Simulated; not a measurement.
**Simulated STM of Rh(110)-(2x1)-S added row**

Wanted: filled- and empty-state images of Rh(110)-(2x1)-S added row.

Method: plane-wave DFT, PBE-D3(BJ), built-in PAW, in the first sound run; inputs show where later runs differ.

### 1. The starting structure

The cell holds 10 atoms: 9 Rh and 1 S. Cell: a = 3.800 Å, b = 5.374 Å, c = 23.274 Å, α = 90.0°, β = 90.0°, γ = 90.0°. Vacuum lies along c.

### 2. Relaxing the slab

The structure is relaxed first, because levels and dipoles at a surface follow the positions of the outer atoms.

input.yaml reads:

```yaml
crystal:
  lattice:
    - [3.8, 0.0, 0.0]
    - [0.0, 5.374011537, 0.0]
    - [0.0, 0.0, 23.274011537]
  atoms:
    - { symbol: Rh, position: [0.0, 0.0, 0.3652142213] }
    - { symbol: Rh, position: [0.0, 0.5, 0.3652142213] }
    - { symbol: Rh, position: [0.5, 0.25, 0.4229396754] }
    - { symbol: Rh, position: [0.5, 0.75, 0.4229396754] }
    - { symbol: Rh, position: [0.0, 0.0, 0.4806651295] }
    - { symbol: Rh, position: [0.0, 0.5, 0.4806651295] }
    - { symbol: Rh, position: [0.5, 0.25, 0.5383905835] }
    - { symbol: Rh, position: [0.5, 0.75, 0.5383905835] }
    - { symbol: Rh, position: [0.0, 0.0, 0.5961160376] }
    - { symbol: S, position: [0.5, 0.0, 0.6347857787] }
kpoints:
  mp_grid: { grid: [7, 5, 1] }
hamiltonian:
  xc: pbe
  dispersion: d3bj
scf:
  occupations: { method: fermi_dirac, width: 0.1 }
  convergence: { dr2_threshold: 1.0e-08 }
efield:
  axis: 3
  dipole_correction: true
  ramp_position: 0.97
  ramp_width: 0.06
relax:
  f_tol: 0.015
  max_steps: 90
  constraints: [{ sites: [0, 1, 2, 3] }]
output:
  write_potential: true
  write_density: true
  volumetric_format: npy
```

Run with:

```
> dft run input.yaml --threads 4 --pin off --max-ram 6144MiB --backend cpu --events-out ev --progress --plain --runs-dir out
```

Numbers of over 12 decimals in the logs are rounded to 6 here.

The log of the run:

```text
Engine: dft, x86_64-unknown-linux-gnu
Pseudopotentials: kind: paw
Pseudopotential: Rh, paw, valence charge 17, recommended cutoff 420 eV (normal), Rh.paw
Pseudopotential: S, paw, valence charge 6, recommended cutoff 420 eV (normal), S.paw
Functional definition: PBE
  parameter kappa = 0.804
  parameter beta = 0.066725
  exchange = pbe_x(kappa = kappa, mu = beta*pi^2/3)
  correlation = pbe_c(beta = beta)
Crystal: 10 atoms, lattice volume = 475.284 Å³
Basis set: ecut = 420 eV, 9229 PW (Γ), exchange–correlation on 54×72×320 points (8 copies of the dense FFT grid, shifted against one another)
Bands: 96, of which v1, the nominal top of the filled ones, is band 80 counted from 1 (79 counted from 0)
Symmetry: 4 space group operations
Space group: Pmm2 (ITA 25), of the structure as read, at distance tolerance 7.8e-5 Å
k-points: 12 of 35
Non-local potential: Rh, projectors of the file, l = 0: 3, l = 1: 2, l = 2: 2, l = 3: 1
Non-local potential: S, projectors of the file, l = 0: 2, l = 1: 2, l = 2: 2
PAW form: soft (Blöchl's): semilocal exchange-correlation on the pseudo side does not see the compensation charge
PAW one-centre angular grid: Rh, 590 points (default); XC on 64 Gauss nodes
PAW one-centre angular grid: S, 110 points (default); XC on 64 Gauss nodes
Initial density: superposition of atomic densities (neutral atoms: chi_scale 0, normalization atom), corrected by the library's trained network
Initial wavefunctions: pseudopotential atomic-orbital guess
Functional: x = pbe(κ = 0.804, μ = 0.219515), c = pbe(β = 0.066725)
SCF iter   1: F=—  HF=-58527.772022 eV  |F-HF|=—  |Δ(HF+E_count)|=         —  Δρ=7.31e-3  dr2=6.82e-1  ethr=1.77e-3  p=-0.032 e·Å  D=-1.23e-2 V/Å  ΔV_dip=0.29 eV  dr2_dipole=7.51e-2  V_vac-E_F(+/−)=4.69/4.40 eV  ⟨swp⟩=8.5  Hψ=5143  notcnv=0  defer=5
efield: sawtooth ramp at fractional position 0.9700 (set: `efield.ramp_position`, or a place that a band, a saddle search or an elastic batch's reference lends), width 0.0600; the density the first Hamiltonian is built on has a dipole p = -0.032 e·Å; the dipole correction subtracts the counter field D = -1.23e-2 V/Å, which shifts the + side's vacuum level by +0.29 eV against the − side's; the planar-averaged density in the ramp window peaks in size at 2.1e-5 e/Å³
preconditioner: auto → LDOS  [metal: Δε(μ)=0.006 eV  Ē_g=5.509 eV  σ=0.100 eV  W_gap=0.01  n_scr=96 (ndim 8)  ℏωp=15.9 eV  f_vac=0.631  D(μ)=16.29/eV (n_scr^D=136)  β→1.0]
SCF iter   2: F=—  HF=-58527.756092 eV  |F-HF|=—  |Δ(HF+E_count)|=   1.59e-2  Δρ=2.94e-3  dr2=3.76e-2  ethr=4.29e-4  p=-0.053 e·Å  D=-2.04e-2 V/Å  ΔV_dip=0.47 eV  dr2_dipole=1.50e-3  V_vac-E_F(+/−)=5.07/4.60 eV  ⟨swp⟩=2.5  Hψ=1518  notcnv=0  defer=22
SCF iter   3: F=—  HF=-58527.754496 eV  |F-HF|=—  |Δ(HF+E_count)|=   1.60e-3  Δρ=1.59e-3  dr2=1.31e-2  ethr=2.37e-5  p=-0.044 e·Å  D=-1.67e-2 V/Å  ΔV_dip=0.39 eV  dr2_dipole=4.16e-5  V_vac-E_F(+/−)=4.98/4.59 eV  ⟨swp⟩=3.3  Hψ=2473  notcnv=0  defer=22
SCF iter   4: F=—  HF=-58527.752416 eV  |F-HF|=—  |Δ(HF+E_count)|=   2.08e-3  Δρ=6.00e-4  dr2=1.68e-3  ethr=8.23e-6  p=-0.045 e·Å  D=-1.70e-2 V/Å  ΔV_dip=0.40 eV  dr2_dipole=5.67e-6  V_vac-E_F(+/−)=4.99/4.60 eV  ⟨swp⟩=2.0  Hψ=1649  notcnv=0  defer=22
SCF iter   5: F=—  HF=-58527.752377 eV  |F-HF|=—  |Δ(HF+E_count)|=   3.86e-5  Δρ=1.52e-4  dr2=3.13e-4  ethr=1.05e-6  p=-0.046 e·Å  D=-1.73e-2 V/Å  ΔV_dip=0.40 eV  dr2_dipole=2.64e-6  V_vac-E_F(+/−)=5.00/4.60 eV  ⟨swp⟩=2.2  Hψ=1702  notcnv=0  defer=22
SCF iter   6: F=—  HF=-58527.752387 eV  |F-HF|=—  |Δ(HF+E_count)|=   1.03e-5  Δρ=4.61e-5  dr2=1.46e-5  ethr=1.97e-7  p=-0.046 e·Å  D=-1.74e-2 V/Å  ΔV_dip=0.40 eV  dr2_dipole=1.26e-7  V_vac-E_F(+/−)=5.01/4.60 eV  ⟨swp⟩=2.2  Hψ=1643  notcnv=0  defer=22
SCF iter   7: F=—  HF=-58527.752102 eV  |F-HF|=—  |Δ(HF+E_count)|=   2.85e-4  Δρ=1.72e-5  dr2=2.33e-6  ethr=9.17e-9  p=-0.046 e·Å  D=-1.74e-2 V/Å  ΔV_dip=0.40 eV  dr2_dipole=1.60e-7  V_vac-E_F(+/−)=5.01/4.60 eV  ⟨swp⟩=2.1  Hψ=1734  notcnv=0  defer=22
SCF iter   8: F=—  HF=-58527.751663 eV  |F-HF|=—  |Δ(HF+E_count)|=   4.39e-4  Δρ=6.10e-6  dr2=3.72e-7  ethr=1.47e-9  p=-0.046 e·Å  D=-1.74e-2 V/Å  ΔV_dip=0.40 eV  dr2_dipole=2.15e-8  V_vac-E_F(+/−)=5.01/4.60 eV  ⟨swp⟩=2.2  Hψ=1678  notcnv=0  defer=21
SCF iter   9: F=—  HF=-58527.751663 eV  |F-HF|=—  |Δ(HF+E_count)|=   3.47e-7  Δρ=2.51e-6  dr2=3.98e-8  ethr=2.34e-10  p=-0.046 e·Å  D=-1.74e-2 V/Å  ΔV_dip=0.40 eV  dr2_dipole=1.14e-14  V_vac-E_F(+/−)=5.01/4.60 eV  ⟨swp⟩=2.0  Hψ=1463  notcnv=0  defer=21
SCF iter  10: F=-58527.751664 eV  HF=-58527.751664 eV  |F-HF|=6.30e-8  |Δ(HF+E_count)|=   1.27e-7  Δρ=1.12e-6  dr2=7.99e-9  ethr=6.29e-12  p=-0.046 e·Å  D=-1.74e-2 V/Å  ΔV_dip=0.40 eV  dr2_dipole=3.19e-11  V_vac-E_F(+/−)=5.01/4.60 eV  ⟨swp⟩=9.7  Hψ=8044  notcnv=0
SCF 1 converged in 10 iterations: F = -58527.751664 eV  dr2 = 7.99e-9
  greatest PAW one-centre occupation: 1.000 electrons in one spin orbital (limit 2), on the Rh atom at site 8 (counted from 0), in its partial waves of l = 0
relax step   1: F+E_penalty+E_count = -58527.75166368 eV  Δ(F+E_penalty+E_count) = +0.000e0 eV  max|allowed force component| = 1.310e0 eV/Å  Δτ_max = 0.0000 Å  (10 SCF iters, accepted)
Initial density: handed on by an earlier stage of this run
Initial wavefunctions: those handed on with the density
iter 1 solved again at ethr=1.52e-4 eV; its pass at ethr=3.10e-3 eV (dr2=2.41e-1 eV) is discarded
SCF iter   1: F=—  HF=-58527.881900 eV  |F-HF|=—  |Δ(HF+E_count)|=         —  Δρ=8.68e-3  dr2=2.38e-1  ethr=1.52e-4  p=-0.046 e·Å  D=-1.74e-2 V/Å  ΔV_dip=0.40 eV  dr2_dipole=2.97e-2  V_vac-E_F(+/−)=5.00/4.59 eV  ⟨swp⟩=2.0  Hψ=4615  notcnv=0  defer=14
efield: sawtooth ramp at fractional position 0.9700 (set: `efield.ramp_position`, or a place that a band, a saddle search or an elastic batch's reference lends), width 0.0600; the density the first Hamiltonian is built on has a dipole p = -0.046 e·Å; the dipole correction subtracts the counter field D = -1.74e-2 V/Å, which shifts the + side's vacuum level by +0.40 eV against the − side's; the planar-averaged density in the ramp window peaks in size at 2.6e-6 e/Å³
preconditioner: auto → LDOS  [metal: Δε(μ)=0.001 eV  Ē_g=5.597 eV  σ=0.100 eV  W_gap=0.00  n_scr=96 (ndim 8)  ℏωp=15.9 eV  f_vac=0.635  D(μ)=15.84/eV (n_scr^D=128)  β→1.0]
SCF iter   2: F=—  HF=-58527.872276 eV  |F-HF|=—  |Δ(HF+E_count)|=   9.62e-3  Δρ=4.07e-3  dr2=5.92e-2  ethr=1.50e-4  p=-0.053 e·Å  D=-2.02e-2 V/Å  ΔV_dip=0.47 eV  dr2_dipole=4.88e-3  V_vac-E_F(+/−)=5.04/4.57 eV  ⟨swp⟩=2.0  Hψ=2148  notcnv=0  defer=14
[...]
SCF iter   6: F=—  HF=-58527.867861 eV  |F-HF|=—  |Δ(HF+E_count)|=   4.48e-4  Δρ=1.52e-5  dr2=1.06e-6  ethr=3.80e-9  p=-0.052 e·Å  D=-2.00e-2 V/Å  ΔV_dip=0.46 eV  dr2_dipole=7.87e-10  V_vac-E_F(+/−)=5.03/4.57 eV  ⟨swp⟩=2.0  Hψ=1700  notcnv=0  defer=22
SCF iter   7: F=—  HF=-58527.867863 eV  |F-HF|=—  |Δ(HF+E_count)|=   1.79e-6  Δρ=3.61e-6  dr2=7.26e-8  ethr=6.70e-10  p=-0.052 e·Å  D=-2.00e-2 V/Å  ΔV_dip=0.46 eV  dr2_dipole=1.33e-9  V_vac-E_F(+/−)=5.03/4.57 eV  ⟨swp⟩=2.0  Hψ=1668  notcnv=0  defer=22
SCF iter   8: F=—  HF=-58527.867863 eV  |F-HF|=—  |Δ(HF+E_count)|=   1.53e-7  Δρ=1.42e-6  dr2=1.02e-8  ethr=6.29e-12  p=-0.052 e·Å  D=-2.00e-2 V/Å  ΔV_dip=0.46 eV  dr2_dipole=3.53e-11  V_vac-E_F(+/−)=5.03/4.57 eV  ⟨swp⟩=10.7  Hψ=8810  notcnv=0
SCF iter   9: F=-58527.867864 eV  HF=-58527.867864 eV  |F-HF|=2.17e-8  |Δ(HF+E_count)|=   6.27e-8  Δρ=4.18e-7  dr2=1.51e-9  ethr=6.29e-12  p=-0.052 e·Å  D=-2.00e-2 V/Å  ΔV_dip=0.46 eV  dr2_dipole=6.07e-11  V_vac-E_F(+/−)=5.03/4.57 eV  ⟨swp⟩=9.2  Hψ=7680  notcnv=0
SCF 3 converged in 9 iterations: F = -58527.867864 eV  dr2 = 1.51e-9
relax step   3: F+E_penalty+E_count = -58527.86786352 eV  Δ(F+E_penalty+E_count) = -1.158e-2 eV  max|allowed force component| = 6.378e-2 eV/Å  Δτ_max = 0.0386 Å  (9 SCF iters, accepted)
[...]
relax step   4: F+E_penalty+E_count = -58527.86830340 eV  Δ(F+E_penalty+E_count) = -4.399e-4 eV  max|allowed force component| = 2.193e-2 eV/Å  Δτ_max = 0.0057 Å  (7 SCF iters, accepted)
SCF iter   1: F=—  HF=-58527.868955 eV  |F-HF|=—  |Δ(HF+E_count)|=         —  Δρ=1.83e-4  dr2=1.04e-4  ethr=7.16e-7  p=-0.052 e·Å  D=-2.00e-2 V/Å  ΔV_dip=0.46 eV  dr2_dipole=1.17e-6  V_vac-E_F(+/−)=5.03/4.56 eV  ⟨swp⟩=2.2  Hψ=1974  notcnv=0  defer=22
efield: sawtooth ramp at fractional position 0.9700 (set: `efield.ramp_position`, or a place that a band, a saddle search or an elastic batch's reference lends), width 0.0600; the density the first Hamiltonian is built on has a dipole p = -0.052 e·Å; the dipole correction subtracts the counter field D = -2.00e-2 V/Å, which shifts the + side's vacuum level by +0.46 eV against the − side's; the planar-averaged density in the ramp window peaks in size at 4.4e-6 e/Å³
preconditioner: auto → LDOS  [metal: Δε(μ)=0.002 eV  Ē_g=5.571 eV  σ=0.100 eV  W_gap=0.01  n_scr=96 (ndim 8)  ℏωp=15.9 eV  f_vac=0.634  D(μ)=15.74/eV (n_scr^D=128)  β→1.0]
SCF iter   2: F=—  HF=-58527.868955 eV  |F-HF|=—  |Δ(HF+E_count)|=   8.19e-7  Δρ=8.26e-5  dr2=2.77e-5  ethr=6.54e-8  p=-0.052 e·Å  D=-1.99e-2 V/Å  ΔV_dip=0.46 eV  dr2_dipole=1.14e-6  V_vac-E_F(+/−)=5.03/4.56 eV  ⟨swp⟩=2.2  Hψ=2175  notcnv=0  defer=22
SCF iter   3: F=—  HF=-58527.868804 eV  |F-HF|=—  |Δ(HF+E_count)|=   1.51e-4  Δρ=3.00e-5  dr2=3.91e-6  ethr=1.74e-8  p=-0.052 e·Å  D=-1.99e-2 V/Å  ΔV_dip=0.46 eV  dr2_dipole=8.59e-10  V_vac-E_F(+/−)=5.03/4.56 eV  ⟨swp⟩=2.0  Hψ=1705  notcnv=0  defer=22
SCF iter   4: F=—  HF=-58527.868338 eV  |F-HF|=—  |Δ(HF+E_count)|=   4.66e-4  Δρ=8.36e-6  dr2=3.24e-7  ethr=2.46e-9  p=-0.052 e·Å  D=-2.00e-2 V/Å  ΔV_dip=0.46 eV  dr2_dipole=6.18e-10  V_vac-E_F(+/−)=5.03/4.56 eV  ⟨swp⟩=2.0  Hψ=1678  notcnv=0  defer=22
SCF iter   5: F=—  HF=-58527.868339 eV  |F-HF|=—  |Δ(HF+E_count)|=   5.29e-7  Δρ=2.59e-6  dr2=5.18e-8  ethr=2.04e-10  p=-0.052 e·Å  D=-2.00e-2 V/Å  ΔV_dip=0.46 eV  dr2_dipole=3.58e-13  V_vac-E_F(+/−)=5.03/4.56 eV  ⟨swp⟩=2.1  Hψ=1769  notcnv=0  defer=22
SCF iter   6: F=-58527.868339 eV  HF=-58527.868339 eV  |F-HF|=6.04e-8  |Δ(HF+E_count)|=   2.18e-7  Δρ=1.02e-6  dr2=6.41e-9  ethr=6.29e-12  p=-0.052 e·Å  D=-2.00e-2 V/Å  ΔV_dip=0.46 eV  dr2_dipole=7.91e-11  V_vac-E_F(+/−)=5.03/4.56 eV  ⟨swp⟩=10.2  Hψ=8482  notcnv=0
SCF 5 converged in 6 iterations: F = -58527.868339 eV  dr2 = 6.41e-9
relax step   5: F+E_penalty+E_count = -58527.86833889 eV  Δ(F+E_penalty+E_count) = -3.548e-5 eV  max|allowed force component| = 6.425e-3 eV/Å  Δτ_max = 0.0032 Å  (6 SCF iters, accepted)
NSCF: frozen V_eff on 12 k-points
the band table was solved once a step of the walk had ended and its energy, with any forces and stress, was formed, with the checks that follow a solve (6076 applications of the Hamiltonian). They found nothing against the state; the energy, forces and stress were not computed again (output.eigenvalues in the input reference)
WARN: The output density's exchange-correlation potential varies sharply where the density is thin. Do not read a vacuum level from v_tot or v_xc, or from such a field of the output density. On a cell that repeats whose density bears no net charge and no dipole along the vacuum's axis use v_es (v_loc + v_h of the components); under efield.dipole_correction with no amplitude use v_es + v_field, which holds any externa [...]
SCF converged after 6 iterations
Free energy (F): -58527.868339 eV
Harris-Foulkes:  -58527.868339 eV  (|F-HF|=6.04e-8)
Internal energy: -58527.350710 eV  (E = F + TS)
E sigma→0 (E₀):  -58527.609525 eV
Entropy (-TS):   -0.517628 eV (-51.763 meV/atom)
Fermi energy:    2.720659 eV
Dipole field:    D = -0.019949 V/Å  (p = -0.052398 e·Å, saw-weighted, corrected)
Work function:   Φ+ = 5.0275 eV   Φ− = 4.5632 eV
Levels:          The Fermi level and band energies are counted from a zero that moves with the ramp; work functions are not
--- Per-component energies (eV) ---
  E_band       = -3755.722630
  E_kinetic    = 5263.861202
  E_local      = -242153.022771  (includes V_loc(G=0)·N_el)
  E_nonlocal   = 3231.168152
  E_hartree    = 117470.338367
  E_xc         = -2086.838466
  E_vxc        = -2584.220480  (∫ρ·V_xc dr)
  E_paw        = -32887.231817  (= ΣΔE_a)
  E_vpaw       = -2452.183342  (= ΣTr[D̂ρ^β])
  E_aug_tail   = 0.007736  (compensation charges beyond the density's cutoff)
  E_efield     = 0.000523  (sawtooth field / dipole correction)
  E_vefield    = -2.017292  (∫n·V_field dr)
  E_ewald      = 92638.388602
  E_disp       = -4.022238  (pairwise vdW)
  E_smearing   = -0.517628  (= −TS)
  E_closure    = -0.000000  (closes the sum)
  Σ components = -58527.868339   (vs F -58527.868339, Δ=0.00e0)
--- Forces (eV/Å), atoms counted from 1 ---
  atom   1  Rh     0.00000000     0.00000000     0.43576340
  atom   2  Rh     0.00000000     0.00000000     0.79968265
  atom   3  Rh     0.00000000     0.05287410    -0.61797713
  atom   4  Rh     0.00000000    -0.05287410    -0.61797713
  atom   5  Rh     0.00000000     0.00000000    -0.00642510
  atom   6  Rh     0.00000000     0.00000000     0.00162676
  atom   7  Rh     0.00000000     0.00157850    -0.00101007
  atom   8  Rh     0.00000000    -0.00157850    -0.00101007
  atom   9  Rh     0.00000000     0.00000000     0.00151827
  atom  10  S      0.00000000     0.00000000     0.00577907
  max |Σ_I F_I| component: 2.94e-5 eV/Å
--- Band table (eV; the first three rows and the last of 12) ---
  k-point 0: bands = [... 76 lower, 2.8155, 2.8191, 2.9103, 2.9135, 3.1488, 3.2205, 3.4419, 3.4925, ... 12 higher]
  k-point 1: bands = [... 76 lower, 2.5566, 2.7192, 2.8457, 2.9862, 3.0707, 3.1698, 3.2024, 3.3582, ... 12 higher]
  k-point 2: bands = [... 76 lower, 2.2909, 2.3104, 2.4263, 2.6090, 2.7349, 2.8111, 2.9288, 3.2541, ... 12 higher]
  k-point 11: bands = [... 76 lower, 1.9185, 2.1344, 2.3957, 2.4823, 2.5684, 2.6284, 2.7213, 3.0460, ... 12 higher]
--- Relaxed structure (5 steps of the walk, 5 accepted, 0 SCFs on fresh bases) ---
  F+E_penalty+E_count = -58527.86833889 eV   max|allowed force component| = 6.425e-3 eV/Å
  atoms:
    - { symbol: Rh, position: [0.0, 0.0, 0.3652142213] }
    - { symbol: Rh, position: [0.0, 0.5, 0.3652142213] }
    - { symbol: Rh, position: [0.5, 0.25, 0.4229396754] }
    - { symbol: Rh, position: [0.5, 0.75, 0.4229396754] }
    - { symbol: Rh, position: [0.0, 0.0, 0.477766] }
    - { symbol: Rh, position: [0.0, 0.5, 0.479067] }
    - { symbol: Rh, position: [0.5, 0.257610, 0.537729] }
    - { symbol: Rh, position: [0.5, 0.742390, 0.537729] }
    - { symbol: Rh, position: [0.0, 0.0, 0.589064] }
    - { symbol: S, position: [0.5, 0.0, 0.632109] }
```

Wall time 88 s (4 threads of Intel Xeon Platinum 8488C (Sapphire Rapids), shared host); peak memory 1.3 GiB.

This run has no spin polarisation although its electron count is odd.

Step by step:

| step | energy less that of the first step (eV) | largest force component (eV/Å) |
| --- | --- | --- |
| 1 | 0.0000 | 1.3098 |
| 2 | -0.1046 | 0.2515 |
| 3 | -0.1162 | 0.0638 |
| 4 | -0.1166 | 0.0219 |
| 5 | -0.1167 | 0.0064 |

Forces are held to the 4 operations that the run works with; a distortion that breaks them can't arise in this run.

The atoms that moved most (Å):

| atom | dx | dy | dz | length |
| --- | --- | --- | --- | --- |
| Rh9 | 0.000 | 0.000 | -0.164 | 0.164 |
| Rh5 | 0.000 | 0.000 | -0.067 | 0.067 |
| S10 | 0.000 | 0.000 | -0.062 | 0.062 |
| Rh8 | 0.000 | -0.041 | -0.015 | 0.044 |
| Rh7 | 0.000 | 0.041 | -0.015 | 0.044 |
| Rh6 | 0.000 | 0.000 | -0.037 | 0.037 |

Numbers from this step:

- energy at zero smearing: -58527.6095 eV
- work function, upper face: 5.028 eV
- work function, lower face: 4.563 eV
- dipole along the normal: -0.05240 e·Å
- step between the vacuum levels: 0.4643 eV

The relaxation took 5 steps and lowered the energy by 0.12 eV; the largest force on the free atoms ends at 0.0064 eV/Å.

The work function of the upper face is 5.03 eV.

(Continued in part 2 of 4.)

[Logs are printed without paths, hosts, clocks, repeated set-up lines and the standing remarks that a program may print on its own settings, such as how far it seeks lower states.]

[Hosts, paths, dates, database ids (printed as entryN), source tags and the programs' standing remarks are cut or masked in the printed files.]
